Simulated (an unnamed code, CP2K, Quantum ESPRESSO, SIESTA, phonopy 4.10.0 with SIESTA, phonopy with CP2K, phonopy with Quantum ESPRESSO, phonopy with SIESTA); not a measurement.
# SiTe2 (P-6m2): modes at Γ in several programs, part 2 of 2

Is this structure of SiTe2 (P-6m2) stable at the zone centre, and do the programs agree?

unnamed code; DFT LDA, scalar-relativistic, plane waves, PAW (first level; the others are named where they enter).

So far, highest optical zone-centre mode (no LO-TO term) (cm⁻¹): step 5 (reference phonons by linear response, LDA) 184; step 8 (force constants by phonopy, Quantum ESPRESSO LDA (own cell)) 183; step 12 (force constants by phonopy, CP2K LDA DZVP-MOLOPT-SR-GTH) 170.

### 14. Relaxing the atoms, SIESTA LDA TZP

The cell is kept, and the atoms are brought to rest at this level, so that the force constants belong to its own geometry. Strictly confined atomic orbitals (TZP) keep the basis small; forces then carry an error of the basis and a ripple from the real-space grid.

This step: DFT LDA, numerical atomic orbitals (TZP), PseudoDojo norm-conserving pseudopotentials converted to PSML (SIESTA 5.4.2).

File relax.py:

```python
import os
import numpy as np
from ase.io import read, write
from ase.units import Rydberg
from ase.calculators.siesta import Siesta
from ase.calculators.siesta.parameters import Species
from ase.constraints import FixSymmetry
from ase.optimize import BFGS

def calculator(label):
    return Siesta(label='siesta', directory=label, command='mpirun -n 2 siesta < PREFIX.fdf > PREFIX.out', xc='PW92', basis_set='TZP',
                  energy_shift=0.01 * Rydberg, mesh_cutoff=400 * Rydberg, spin='non-polarized', pseudo_path=os.path.abspath('pseudo'), symlink_pseudos=True,
                  species=[Species(symbol=e, basis_set='TZP', pseudopotential=e + '.psml') for e in ['Si', 'Te']],
                  fdf_arguments={'kgrid.MonkhorstPack': ['12 0 0 0.0', '0 12 0 0.0', '0 0 1 0.0'], 'SCF.DM.Tolerance': 1e-6, 'MaxSCFIterations': 200, 'SCF.MustConverge': True,
                                 'ElectronicTemperature': '0.1 eV', 'SCF.Mixer.Weight': 0.2, 'SCF.Mixer.History': 8, 'Diag.ParallelOverK': True})

atoms = read('POSCAR')
atoms.set_constraint(FixSymmetry(atoms, symprec=1e-3))
atoms.calc = calculator('relax')
opt = BFGS(atoms, trajectory='relax.traj')
if not opt.run(fmax=0.002, steps=80):
    raise RuntimeError('relaxation not converged')
print('cell', atoms.cell.cellpar().round(4), 'volume per atom', round(atoms.get_volume() / len(atoms), 4))
```

File POSCAR:

```
Si Te
 1.0000000000000000
     3.4951620358472852    0.0000000000000000   -0.0000000000000000
    -1.7475810179236426    3.0268991133866856    0.0000000000000000
    -0.0000000000000000   -0.0000000000000000   31.0000000000000000
 Si  Te 
   1   2
Direct
  0.3333333333333333  0.6666666666666665  0.3225806451666667
  0.6666666666666665  0.3333333333333333  0.3833216943137769
  0.6666666666666665  0.3333333333333333  0.2618395960195565
```

Run with:

```bash
python relax.py
```

Relaxation path:

| step | energy less that of the first step (eV) | largest force (eV/Å) |
| --- | --- | --- |
| 1 | 0.0000 | 0.3138 |
| 2 | -0.0027 | 0.2795 |
| 3 | -0.0134 | 0.0178 |
| 4 | -0.0134 | 0.0005 |

The atoms that moved most (Å):

| atom | dx | dy | dz | length |
| --- | --- | --- | --- | --- |
| Te2 | 0.000 | 0.000 | 0.044 | 0.044 |
| Te3 | 0.000 | 0.000 | -0.044 | 0.044 |

The relaxed structure:

```xyz
3
Lattice="3.4952 0.0000 0.0000 -1.7476 3.0269 0.0000 0.0000 0.0000 31.0000" Properties=species:S:1:pos:R:3
Si    0.0000    2.0179   10.0000
Te    1.7476    1.0090   11.9265
Te    1.7476    1.0090    8.0735
```

The free energy falls by 4.5 meV an atom, and the optimiser's largest gradient ends at 4.6e-4 eV/Å.

### 15. Forces on displaced atoms, SIESTA LDA TZP

File forces.py:

```python
import os
import numpy as np
from ase.io import read, write
from ase.units import Rydberg
from ase.calculators.siesta import Siesta
from ase.calculators.siesta.parameters import Species
from glob import glob

def calculator(label):
    return Siesta(label='siesta', directory=label, command='mpirun -n 2 siesta < PREFIX.fdf > PREFIX.out', xc='PW92', basis_set='TZP',
                  energy_shift=0.01 * Rydberg, mesh_cutoff=400 * Rydberg, spin='non-polarized', pseudo_path=os.path.abspath('pseudo'), symlink_pseudos=True,
                  species=[Species(symbol=e, basis_set='TZP', pseudopotential=e + '.psml') for e in ['Si', 'Te']],
                  fdf_arguments={'kgrid.MonkhorstPack': ['12 0 0 0.0', '0 12 0 0.0', '0 0 1 0.0'], 'SCF.DM.Tolerance': 1e-6, 'MaxSCFIterations': 200, 'SCF.MustConverge': True,
                                 'ElectronicTemperature': '0.1 eV', 'SCF.Mixer.Weight': 0.2, 'SCF.Mixer.History': 8, 'Diag.ParallelOverK': True})

forces = []
for name in sorted(glob('POSCAR-*')):
    atoms = read(name, format='vasp')
    atoms.calc = calculator(name.replace('POSCAR', 'disp'))
    forces.append(atoms.get_forces())
    print(name, 'energy', round(atoms.get_potential_energy(), 6), 'eV  largest force', round(float(abs(forces[-1]).max()), 5), 'eV/A', flush=True)
np.save('forces.npy', np.array(forces))
```

File POSCAR:

```
Si Te
 1.0000000000000000
     3.4951620101948366    0.0000000000000000    0.0000000000000000
    -1.7475810050974185    3.0268990911710136    0.0000000000000000
     0.0000000000000000    0.0000000000000000   31.0000000000000000
 Si  Te 
   1   2
Direct
  0.3333333333333333  0.6666666666666667  0.3225806000000000
  0.6666666666666666  0.3333333333333334  0.3847250500000000
  0.6666666666666666  0.3333333333333334  0.2604361500000000
```

File displace.py:

```python
import phonopy
from phonopy.interface.calculator import read_crystal_structure, write_supercells_with_displacements

cell, info = read_crystal_structure('POSCAR', interface_mode='vasp')
ph = phonopy.Phonopy(cell, supercell_matrix=[1, 1, 1], primitive_matrix='P')
ph.generate_displacements(distance=0.02)
write_supercells_with_displacements('vasp', ph.supercell, ph.supercells_with_displacements)
ph.save('phonopy_disp.yaml')
print(len(ph.supercells_with_displacements), 'displaced supercells of', len(ph.supercell), 'atoms')
```

Run with:

```bash
python displace.py
python forces.py
```

The largest force components lie between 0.071 and 0.087 eV/Å.

### 16. From forces to phonons, SIESTA LDA TZP

File phonons.py:

```python
import numpy as np
import phonopy

ph = phonopy.load('phonopy_disp.yaml', produce_fc=False, is_nac=False)
f = np.load('forces.npy')
ph.forces = f - f.mean(axis=1, keepdims=True)
ph.produce_force_constants()
ph.symmetrize_force_constants()
ph.run_qpoints([[0, 0, 0]])
print('THz', np.round(ph.qpoints.frequencies[0], 3))
ph.set_irreps([0, 0, 0], degeneracy_tolerance=0.05)
ph.show_irreps()
```

Run with:

```bash
python phonons.py
```

Numbers from this step:

```yaml
highest_optical_zone_centre_mode_no_lo_to_term: 195.4 cm⁻¹
lowest_optical_zone_centre_mode: 61.15 cm⁻¹
```

No LO-TO term; unit eigenvectors of the mass-weighted matrix. The modes at Γ (shares of kinetic energy by element, %):

| mode | frequency (cm⁻¹) | Si % | Te % |
| --- | --- | --- | --- |
| 1 | 0.0 | 10 | 90 |
| 2 | 0.0 | 10 | 90 |
| 3 | 0.0 | 10 | 90 |
| 4 | 61.2 | 0 | 100 |
| 5 | 61.2 | 0 | 100 |
| 6 | 122.1 | 0 | 100 |
| 7 | 166.7 | 90 | 10 |
| 8 | 166.7 | 90 | 10 |
| 9 | 195.4 | 90 | 10 |

The highest optical mode goes from 184 cm⁻¹ in the first level to 195 cm⁻¹ in the same cell.

### 17. The two compared: unnamed-code LDA and SIESTA LDA TZP

Worked out from the results:

| Property | Result |
| --- | --- |
| root-mean-square difference | 5.6 cm⁻¹ |
| largest difference | 11.67 cm⁻¹ |

Mode numbers are those of the first run; the acoustic modes at Γ are left out. Frequencies side by side, by row:

| q (reciprocal lattice) | mode | unnamed-code LDA (cm⁻¹) | SIESTA LDA TZP (cm⁻¹) |
| --- | --- | --- | --- |
| 0 0 0 | 4 | 58.58 | 61.15 |
| 0 0 0 | 5 | 58.58 | 61.15 |
| 0 0 0 | 6 | 125.2 | 122.1 |
| 0 0 0 | 7 | 170.5 | 166.7 |
| 0 0 0 | 8 | 170.5 | 166.7 |
| 0 0 0 | 9 | 183.7 | 195.4 |

The largest difference on the solved modes is 11.7 cm⁻¹, 6.4 % of the first level's highest frequency, between 184 and 195 cm⁻¹ as paired by rank.

### 18. The ladder

Results and cost are set side by side.

Optical modes at the zone centre, no LO-TO term. Levels:

| level | volume (Å³/atom) | highest (cm⁻¹) | median (cm⁻¹) | lowest optical (cm⁻¹) | imaginary modes | CPU time (s) |
| --- | --- | --- | --- | --- | --- | --- |
| unnamed-code LDA | 109.3 | 183.7 | 147.9 | 58.6 | 0 | 210.2 |
| Quantum ESPRESSO LDA GBRV ultrasoft 40 (own cell) | 109.8 | 182.9 | 148.3 | 58.6 | 0 | – |
| CP2K LDA DZVP-MOLOPT-SR-GTH 500 | 109.3 | 169.7 | 146.6 | 59.1 | 0 | – |
| SIESTA LDA TZP | 109.3 | 195.4 | 144.4 | 61.1 | 0 | – |

The highest mode spans 169.7 to 195.4 cm⁻¹ over the rows.

### 19. Outcome

* space group after relaxation: P-6m2
* area per atom: 3.53 Å²
* highest and lowest optical mode, unnamed-code LDA: 184 and 59 cm⁻¹
* highest and lowest optical mode, Quantum ESPRESSO LDA GBRV ultrasoft 40 (own cell): 183 and 59 cm⁻¹
* highest and lowest optical mode, CP2K LDA DZVP-MOLOPT-SR-GTH 500: 170 and 59 cm⁻¹
* highest and lowest optical mode, SIESTA LDA TZP: 195 and 61 cm⁻¹
* highest optical zone-centre mode (no LO-TO term) (first level): 183.7 cm⁻¹

With unnamed-code LDA the optical modes of SiTe2 at the zone centre run from 59 to 184 cm⁻¹, so it is stable at Γ. In the first level's cell, SIESTA LDA TZP misses unnamed-code LDA by 3.0 %, and CP2K LDA DZVP-MOLOPT-SR-GTH 500, the farthest, misses it by 3.2 % of its highest frequency (root mean square). Each in its own relaxed cell, Quantum ESPRESSO LDA GBRV ultrasoft 40 misses unnamed-code LDA by 0.40 % of its highest frequency (root mean square). Of the further levels Quantum ESPRESSO LDA GBRV ultrasoft 40 (own cell) and CP2K LDA DZVP-MOLOPT-SR-GTH 500 stand closest, 3.0 % apart by the same measure. Where modes are paired by rank, a crossing of modes can hide larger changes than these shares show. No row of the table has an imaginary mode at the zone centre; other wavevectors were not solved. These are harmonic frequencies at zero temperature: anharmonic shifts and linewidths and thermal expansion are left out. Spin-orbit coupling is left out, which can matter for the heavy elements here. The sheet is repeated along c with vacuum between and no cut of the Coulomb interaction. The functional closes or nearly closes the gap here, so the crystal was run with smearing as for a metal, whatever it is in nature. The sheet was typed on a prototype. The electrons are smeared by 0.0999611 and 0.1 eV in the forces, which acts like an electron temperature; in a metal or semimetal, modes can move by several per cent with it and with the k mesh.

[Host names and launcher messages were left out of these logs when they were recorded.]

[Logs are printed without paths, hosts, clocks, repeated set-up lines and the standing remarks that a program may print on its own settings, such as how far it seeks lower states.]

[Hosts, paths, dates, database ids (printed as entryN), source tags and the programs' standing remarks are cut or masked in the printed files.]

[This study's Quantum ESPRESSO runs used version 7.5.]
